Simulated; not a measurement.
# Stack of 2H-MoSSe under 2H-MoS2, upper layer turned by 180° in a perpendicular field

Aim: how the stack of 2H-MoSSe under 2H-MoS2, upper layer turned by 180° screens a field along its normal, and what the field does to its bands. A positive field points along +c.

Program: an electronic-structure code. Level of theory: plane-wave DFT, PBE-D3(BJ), built-in PAW. Results are calculated unless marked as measured.

Most raw output is cut from this account.

## (1) The structure

The cell holds 6 atoms: 1 Se, 2 Mo and 3 S. Its edges and angles: a = 3.215 Å, b = 3.215 Å, c = 50.356 Å, α = 90.0°, β = 90.0°, γ = 120.0°. Regions: layer 1: 2H-MoSSe, 3 atoms (1 Se, 1 Mo and 1 S); layer 2: 2H-MoS2, 3 atoms (2 S and 1 Mo). Vacuum lies along c.

## (2) Relaxation

The starting cell is a guess, so the in-plane lattice and the atoms are relaxed first, with the slab cut off from its images along the normal.

Contents of input.yaml:

```yaml
crystal:
  lattice:
    - [3.215, 0.0, 0.0]
    - [-1.6075, 2.7842716732, 0.0]
    - [0.0, 0.0, 50.3556691141]
  atoms:
    - { symbol: Se, position: [0.3333333333, 0.6666666667, 0.4041253022] }
    - { symbol: Mo, position: [0.0, 0.0, 0.4400383483] }
    - { symbol: S, position: [0.3333333333, 0.6666666667, 0.4715074151] }
    - { symbol: S, position: [0.0, 0.0, 0.5310836267] }
    - { symbol: Mo, position: [0.3333333333, 0.6666666667, 0.5634791623] }
    - { symbol: S, position: [0.0, 0.0, 0.5958746978] }
  periodic: [true, true, false]
kpoints:
  mp_grid: { grid: [12, 12, 1] }
hamiltonian:
  xc: pbe
  dispersion: d3bj
scf:
  occupations: { method: fermi_dirac, width: 0.05 }
  convergence: { dr2_threshold: 1.0e-09 }
relax:
  f_tol: 0.004
  max_steps: 90
  cell: {}
output:
  write_potential: true
  write_density: true
  volumetric_format: npy
```

Command:

```
$ dft run input.yaml --threads 2 --pin off --max-ram 3072MiB --backend cpu --events-out ev --progress --plain --runs-dir out
```

It took 7 min on 2 threads of Intel Xeon at 2.50GHz (Skylake/Cascade Lake), shared host; peak memory 0.81 GiB; 12 min of CPU time.

Step by step:

| step | energy less that of the first step (eV) | largest force component (eV/Å) | volume (Å³) |
| --- | --- | --- | --- |
| 1 | 0.0000 | 1.4137 | 450.76 |
| 2 | -0.0696 | 2.0072 | 447.09 |
| 3 | -0.2391 | 0.1997 | 440.79 |
| 4 | -0.2409 | 0.0734 | 441.77 |
| 5 | -0.2449 | 0.0095 | 441.66 |
| 6 | -0.2451 | 0.0056 | 441.72 |
| 7 | -0.2451 | 0.0036 | 441.74 |
| 8* | -0.2449 | 0.0036 | 441.74 |

Relaxation steps marked * repeat the geometry before them on a plane-wave basis chosen anew for their cell, so energy and pressure can jump there.

Forces are held to the 6 operations that the run works with; a distortion that breaks them can't arise in this run.

| cell as run | before | after | change |
| --- | --- | --- | --- |
| a (Å) | 3.215 | 3.183 | -1.0 % |
| b (Å) | 3.215 | 3.183 | -1.0 % |

The atoms that moved most (Å, along periodic axes as changes of fractional coordinates times the final cell, across vacuum about the mean position):

| atom | dx | dy | dz | length |
| --- | --- | --- | --- | --- |
| S6 | 0.000 | 0.000 | -0.181 | 0.181 |
| Se1 | 0.000 | 0.000 | 0.178 | 0.178 |
| Mo5 | 0.000 | 0.000 | -0.107 | 0.107 |
| Mo2 | 0.000 | 0.000 | 0.091 | 0.091 |
| S3 | 0.000 | 0.000 | 0.049 | 0.049 |
| S4 | 0.000 | 0.000 | -0.031 | 0.031 |

Final coordinates:

```cif
data_structure
_symmetry_space_group_name_H-M 'P 1'
_symmetry_Int_Tables_number 1
_cell_length_a 3.1827
_cell_length_b 3.1827
_cell_length_c 50.3557
_cell_angle_alpha 90.000
_cell_angle_beta 90.000
_cell_angle_gamma 120.000
_cell_volume 441.74
loop_
_atom_site_label
_atom_site_type_symbol
_atom_site_fract_x
_atom_site_fract_y
_atom_site_fract_z
_atom_site_occupancy
Se1 Se 0.33333 0.66667 0.40766 1
Mo2 Mo 0.00000 0.00000 0.44184 1
S3 S 0.33333 0.66667 0.47248 1
S4 S 0.00000 0.00000 0.53047 1
Mo5 Mo 0.33333 0.66667 0.56136 1
S6 S 0.00000 0.00000 0.59228 1
```

The lattice constant a goes from 3.215 to 3.183 Å.

## (3) Atoms held, field 0, start network

A sawtooth potential applies the field, turning back in the middle of the vacuum. With the dipole correction the typed value is the field outside the slab. The induced dipole is small, so the SCF threshold is tight.

The cell differs from the one that the last finished run ended in (c 50.356 → 27.297 Å).

Contents of input.yaml:

```yaml
crystal:
  lattice:
    - [3.1827028764, 0.0, 0.0]
    - [-1.5913514382, 2.7563015437, 0.0]
    - [0.0, 0.0, 27.2966699085]
  atoms:
    - { symbol: Se, position: [0.3333333333, 0.6666666667, 0.3297105482] }
    - { symbol: Mo, position: [0.0, 0.0, 0.3927655013] }
    - { symbol: S, position: [0.3333333333, 0.6666666667, 0.4492848652] }
    - { symbol: S, position: [0.0, 0.0, 0.5562619281] }
    - { symbol: Mo, position: [0.3333333333, 0.6666666667, 0.6132485575] }
    - { symbol: S, position: [0.0, 0.0, 0.6702894518] }
kpoints:
  mp_grid: { grid: [18, 18, 1] }
  band_path:
    path: [[0, 0, 0], [0.5, 0, 0], [0.33333333, 0.33333333, 0], [0, 0, 0]]
    npoints: 16
hamiltonian:
  xc: pbe
  dispersion: d3bj
scf:
  occupations: { method: fermi_dirac, width: 0.02585 }
  convergence: { dr2_threshold: 1.0e-10 }
efield:
  axis: 3
  dipole_correction: true
  ramp_position: 0.97
  ramp_width: 0.06
  amplitude: 0
output:
  dos: { projected: true, e_range: [-6, 5] }
  write_potential: true
  write_density: true
  volumetric_format: npy
  elf: true
```

The job ended after 77 s (2 threads; peak memory 0.71 GiB).

This step gave:

```yaml
gap_on_the_k_mesh: 0.9969 eV
dipole_along_the_normal: -0.03769 e·Å
gap_along_the_path: 0.9969 eV
smallest_direct_gap_along_the_path: 1.635 eV
step_between_the_vacuum_levels: 0.7774 eV
ionisation_energy_upper_face: 5.374 eV
electron_affinity_upper_face: 4.377 eV
ionisation_energy_lower_face: 4.597 eV
gap_the_smaller_of_path_and_mesh: 0.9969 eV
```

Running mean over a fixed 2.7 Å (it still follows the layers) of the planar mean; the ramp of the sawtooth is left out. The electron's electrostatic potential energy less the Fermi level by z:

| z (Å) | electron's electrostatic potential energy less the Fermi level (eV) |
| --- | --- |
| 3.5 | 4.12 |
| 4.0 | 4.12 |
| 4.5 | 4.12 |
| 5.0 | 4.12 |
| 5.5 | 4.11 |
| 6.0 | 4.07 |
| 6.5 | 3.89 |
| 7.0 | 3.08 |
| 7.5 | 1.35 |
| 8.0 | -0.598 |
| 8.5 | -2.54 |
| 9.0 | -5.11 |
| 9.5 | -8.79 |
| 10.0 | -10.8 |
| 10.5 | -11.2 |
| 11.0 | -11.6 |
| 11.5 | -11.4 |
| 12.0 | -8.33 |
| 12.5 | -4.37 |
| 13.0 | -2.05 |
| 13.5 | -1.05 |
| 14.0 | -1.10 |
| 14.5 | -2.19 |
| 15.0 | -4.68 |
| 15.5 | -8.70 |
| 16.0 | -11.5 |
| 16.5 | -11.7 |
| 17.0 | -11.7 |
| 17.5 | -11.5 |
| 18.0 | -8.49 |
| 18.5 | -4.44 |
| 19.0 | -1.73 |
| 19.5 | 0.682 |
| 20.0 | 3.09 |
| 20.5 | 4.49 |
| 21.0 | 4.81 |
| 21.5 | 4.88 |
| 22.0 | 4.90 |
| 22.5 | 4.90 |
| 23.0 | 4.90 |
| 23.5 | 4.90 |
| 24.0 | 4.90 |

The density of states has structure finer than the step of the table below, so its rows give means over 0.2 eV, whole bins alone (the curve runs from -6 to 1.72 eV). Peaks (eV: height): -4.84: 11.1, -4.73: 14.7, -4.10: 14.0, -2.20: 9.89, 1.17: 14.7, 1.42: 14.7, 1.55: 11.7.

Density of states against energy, zero at the Fermi level of the run, which the smearing sets inside the gap; means over each step:

| energy (eV) | density of states (states/eV a cell) |
| --- | --- |
| -5.8 | 4.45 |
| -5.6 | 1.69 |
| -5.4 | 1.59 |
| -5.2 | 4.54 |
| -5.0 | 5.32 |
| -4.8 | 8.68 |
| -4.6 | 3.71 |
| -4.4 | 5.11 |
| -4.2 | 6.66 |
| -4.0 | 6.88 |
| -3.8 | 4.01 |
| -3.6 | 3.29 |
| -3.4 | 3.88 |
| -3.2 | 4.91 |
| -3.0 | 5.75 |
| -2.8 | 6.65 |
| -2.6 | 5.67 |
| -2.4 | 4.99 |
| -2.2 | 5.41 |
| -2.0 | 3.13 |
| -1.8 | 5.34 |
| -1.6 | 6.26 |
| -1.4 | 4.45 |
| -1.2 | 1.82 |
| -1.0 | 0.430 |
| -0.8 | 0.295 |
| -0.6 | 0.313 |
| -0.4 | 0.0185 |
| -0.2 | 0 |
| 0.0 | 0 |
| 0.2 | 0 |
| 0.4 | 0 |
| 0.6 | 1.64 |
| 0.8 | 3.99 |
| 1.0 | 5.21 |
| 1.2 | 8.98 |
| 1.4 | 8.82 |
| 1.6 | 9.51 |

Projected DOS per atom over height of the atomic layer and energy from the Fermi level. Layers: Se Mo S S Mo S from below.

Ten even steps from '0' (0.00 states/eV) to '9' (3.18 states/eV), each cell a mean:
```
282293
271182
150030
010000
000000
000000
000000
000000
030020
152151
120131
331313
332313
312333
132121
122121
233333
222222
333333
222222
000000
222222
```
Columns: height of the atomic layer (Å) from 9 to 18.3 (not evenly spaced); rows upwards: energy from the Fermi level (eV) from -5.96 to 1.69.

Electronic bands along the path, in eV, zero at the Fermi level of the run, which the smearing sets inside the gap:

| point | band 28 | band 29 | band 30 | band 31 | band 32 | band 33 | band 34 | band 35 |
| --- | --- | --- | --- | --- | --- | --- | --- | --- |
| Γ | -2.14 | -2.14 | -1.36 | -0.47 | 1.70 | 1.70 | 1.85 | 1.85 |
| halfway | -2.36 | -2.32 | -1.84 | -1.72 | 0.79 | 1.23 | 1.26 | 1.41 |
| M | -2.06 | -1.79 | -1.67 | -1.66 | 1.18 | 1.23 | 1.55 | 1.74 |
| halfway | -3.15 | -2.84 | -1.42 | -1.27 | 1.05 | 1.11 | 1.87 | 1.93 |
| K | -3.24 | -3.13 | -1.12 | -1.04 | 0.60 | 0.73 | 1.49 | 2.17 |
| halfway | -2.28 | -2.08 | -1.84 | -1.68 | 0.52 | 0.95 | 1.33 | 1.43 |
| Γ | -2.14 | -2.14 | -1.36 | -0.47 | 1.70 | 1.70 | 1.85 | 1.85 |

Valence density in the ca plane at fractional y = 0.667, with atoms of Se and S and Mo within 0.2 Å of it. It is the smooth field of the valence electrons, not physical close to the nuclei.

Values in e/Å³, 5 rows by 16 columns, each cell a mean:
```
 0  0  0  0  0  0  0  0  0  1  0  0  0  1  0  0
 0  0  0  0  0  0  0  1  0  0  0  0  0  0  1  1
 0  0  0  0  0  0  1  8  0  0  1  1  0  0  2  3
 0  0  0  0  0  0  2 15  1  1  1  1  0  0  3  4
 0  0  0  0  0  0  0  1  0  0  1  0  0  0  1  1
```
Columns run along c (16.0 Å, from fractional 0.07 to 0.65 of the cell), rows up along a (3.2 Å). Atoms in or near the plane, at fractional coordinates: Se at (0.33, 0.33), S at (0.45, 0.33), Mo at (0.61, 0.33).

ELF in the ca plane at fractional y = 0.667, with atoms of Se and S and Mo within 0.2 Å of it. It is the smooth field of the valence electrons, not physical close to the nuclei.

Ten even steps from '0' (0.00) to '9' (0.93), each cell a mean:
```
00000000000000000123331233123321015788753235
00000000000000000112321233112210015788753235
00000000000000024667764222257775102577632223
00000000000001368888777422588899500234336763
00000000000002579984257423672289810012267576
00000000000002579984257423672289820012267576
00000000000001368987677422687799600133236763
00000000000000125677775222368876202566532322
```
Columns run along c (16.0 Å, from fractional 0.07 to 0.65 of the cell), rows up along a (3.2 Å). Atoms in or near the plane, at fractional coordinates: Se at (0.33, 0.33), S at (0.45, 0.33), Mo at (0.61, 0.33).

Electrostatic potential energy in the ca plane at fractional y = 0.667, with atoms of Se and S and Mo within 0.2 Å of it. With pseudopotentials it is smooth inside the atoms' cores, unlike the true potential.

Ten even steps from '0' (-44 eV) to '9' (7 eV), each cell a mean:
```
99999999999999999999998755789999999877888888
99999999999999999999998755789999999877888888
99999999999999999987788877888889999988887678
99999999999999999865557888863358999999851015
99999999999999999757755898732226999999720001
99999999999999999757765898722326999999720001
99999999999999999855557888852248999999841004
99999999999999999987678877887789999988876567
```
Columns run along c (16.0 Å, from fractional 0.07 to 0.65 of the cell; values clipped at the 3rd and 97th percentile), rows up along a (3.2 Å). Atoms in or near the plane, at fractional coordinates: Se at (0.33, 0.33), S at (0.45, 0.33), Mo at (0.61, 0.33).

The gap is 1.00 eV, with the valence edge 5.37 eV and the conduction edge 4.38 eV under the upper vacuum level.

## (4) Atoms held, field 0.1 V/Å

input.yaml: that of step 3 with these lines changed.

```diff
@@ -26,7 +26,6 @@
   dipole_correction: true
-  ramp_position: 0.97
-  ramp_width: 0.06
-  amplitude: 0
+  ramp_position: 0.9542
+  ramp_width: 0.0861
+  amplitude: 0.1
 output:
-  dos: { projected: true, e_range: [-6, 5] }
   write_potential: true
@@ -34,2 +33 @@
   volumetric_format: npy
-  elf: true
```

Elapsed: 74 s, on 2 threads; peak memory 0.69 GiB; 2.3 min of CPU time.

The dipole is 0.0136 e·Å, 0.0512 e·Å from its value without field, and the gap 0.958 eV.

## (5) Atoms held, field -0.1 V/Å

input.yaml: that of step 4 with these lines changed.

```diff
@@ -28,3 +28,3 @@
   ramp_width: 0.0861
-  amplitude: 0.1
+  amplitude: -0.1
 output:
```

The job ended after 71 s (2 threads; peak memory 0.69 GiB).

The dipole is -0.0889 e·Å, -0.0512 e·Å from its value without field, and the gap 1.027 eV.

## (6) Response, atoms held

This step: plane-wave DFT, PBE-D3(BJ), built-in PAW; response to a field along the normal, atoms held.

The dipoles give the slope, and the difference of two potentials shows where the field is screened.

Numbers from this step:

- equivalent conductor thickness p/(ε₀AE): 10.57 Å
- distance between the outer atoms: 9.297 Å

Dipole of the cell against applied field:

| applied field (V/Å) | dipole of the cell (e·Å) |
| --- | --- |
| -0.1000 | -0.0889 |
| 0.0000 | -0.0377 |
| 0.1000 | 0.0136 |

Local field over the applied field, running mean. From the potentials at -0.1 and 0.1 V/Å; running mean over 2.8 Å. Table of local field over applied field by z:

z (Å), local field over applied field and a bar:
```
      4.5      0.998 ##############################
      5.0      0.994 ##############################
      5.5      0.982 #############################
      6.0      0.952 #############################
      6.5      0.883 ##########################
      7.0      0.762 #######################
      7.5      0.609 ##################
      8.0      0.445 #############
      8.5      0.284 ########
      9.0      0.156 ####
      9.5      0.077 #
     10.0      0.044 
     10.5      0.032 
     11.0      0.039 
     11.5      0.064 #
     12.0      0.107 ##
     12.5      0.172 ####
     13.0      0.229 ######
     13.5      0.256 #######
     14.0      0.255 #######
     14.5      0.225 ######
     15.0      0.166 ####
     15.5      0.103 ##
     16.0      0.061 #
     16.5      0.041 
     17.0      0.043 
     17.5      0.070 #
     18.0      0.134 ###
     18.5      0.247 #######
     19.0      0.398 ###########
     19.5      0.562 ################
     20.0      0.719 #####################
     20.5      0.853 #########################
     21.0      0.938 ############################
     21.5      0.977 #############################
     22.0      0.992 ##############################
     22.5      0.997 ##############################
     23.0      0.999 ##############################
```

Electrons, planar mean, per unit field. Table of induced electron density by z:

| z (Å) | induced electron density (e/Å³ per V/Å) |
| --- | --- |
| 4.5 | 7.1e-6 |
| 5.0 | 2.2e-5 |
| 5.5 | 6.7e-5 |
| 6.0 | 1.9e-4 |
| 6.5 | 5.2e-4 |
| 7.0 | 0.00129 |
| 7.5 | 0.00272 |
| 8.0 | 0.00354 |
| 8.5 | 0.00151 |
| 9.0 | 8.3e-4 |
| 9.5 | 4.7e-4 |
| 10.0 | -7.1e-4 |
| 10.5 | -2.8e-6 |
| 11.0 | 2.2e-4 |
| 11.5 | 1.9e-4 |
| 12.0 | -6.9e-4 |
| 12.5 | -8.3e-4 |
| 13.0 | -0.00202 |
| 13.5 | -0.00103 |
| 14.0 | 0.00124 |
| 14.5 | 0.00195 |
| 15.0 | 7.9e-4 |
| 15.5 | 6.9e-4 |
| 16.0 | -2.9e-4 |
| 16.5 | -2.1e-4 |
| 17.0 | 1.8e-4 |
| 17.5 | 3.7e-4 |
| 18.0 | -9.2e-4 |
| 18.5 | -9.4e-4 |
| 19.0 | -0.00306 |
| 19.5 | -0.00326 |
| 20.0 | -0.00168 |
| 20.5 | -6.7e-4 |
| 21.0 | -2.5e-4 |
| 21.5 | -8.4e-5 |
| 22.0 | -2.7e-5 |
| 22.5 | -8.6e-6 |
| 23.0 | -2.7e-6 |

The smaller of the gaps on the path and on the k-mesh, counted as 0 under 0.03 eV. The gap by applied field:

| applied field (V/Å) | gap (eV) |
| --- | --- |
| -0.1000 | 1.03 |
| 0.0000 | 0.997 |
| 0.1000 | 0.958 |

By hand: between -0.1 and 0.1 V/Å the dipole changes by 0.1025 e·Å, a slope of 0.5123 e·Å²/V. A perfect conductor of thickness t has p = ε₀AEt, so t = 180.95 × 0.5123 / 8.772 = 10.57 Å (e/ε₀ = 180.95 V·Å, A in Å²).

The induced dipole is that of a conductor 10.57 Å thick.

## (7) Results

```
gap without field                          : 0.997 eV
ionisation energy, upper face              : 5.37 eV
electron affinity, upper face              : 4.38 eV
step between the vacuum levels             : 0.777 eV
equivalent conductor thickness, atoms held : 10.6 Å
```

What this shows: The induced dipole equals that of a perfect conductor 10.57 Å thick, while the outer atoms lie 9.30 Å apart; an out-of-plane ε follows only once a thickness t is chosen, by 1 − 1/ε = 10.57 Å / t. The two faces differ: the vacuum level above lies 0.78 eV higher than the one below. The gap goes from 1.00 eV to 1.03 eV at -0.1 V/Å. Semilocal functionals give gaps that are too small, and excitons are not included. Spin-orbit coupling is left out, which matters for the bands of elements this heavy.

[Logs are printed without paths, hosts, clocks, repeated set-up lines and the standing remarks that a program may print on its own settings, such as how far it seeks lower states.]

[Hosts, paths, dates, database ids (printed as entryN), source tags and the programs' standing remarks are cut or masked in the printed files.]

[Maps of the electrostatic potential energy from the program leave out the sawtooth potential of an applied field or a dipole correction, so their vacuum need not be flat; planar profiles and work functions include it.]

[The density of states shown here was stored with 400 of the rows of the run's finer table, so its peaks can read low, often by over a quarter, or be missed, and its means over a window can be off by a tenth or more.]
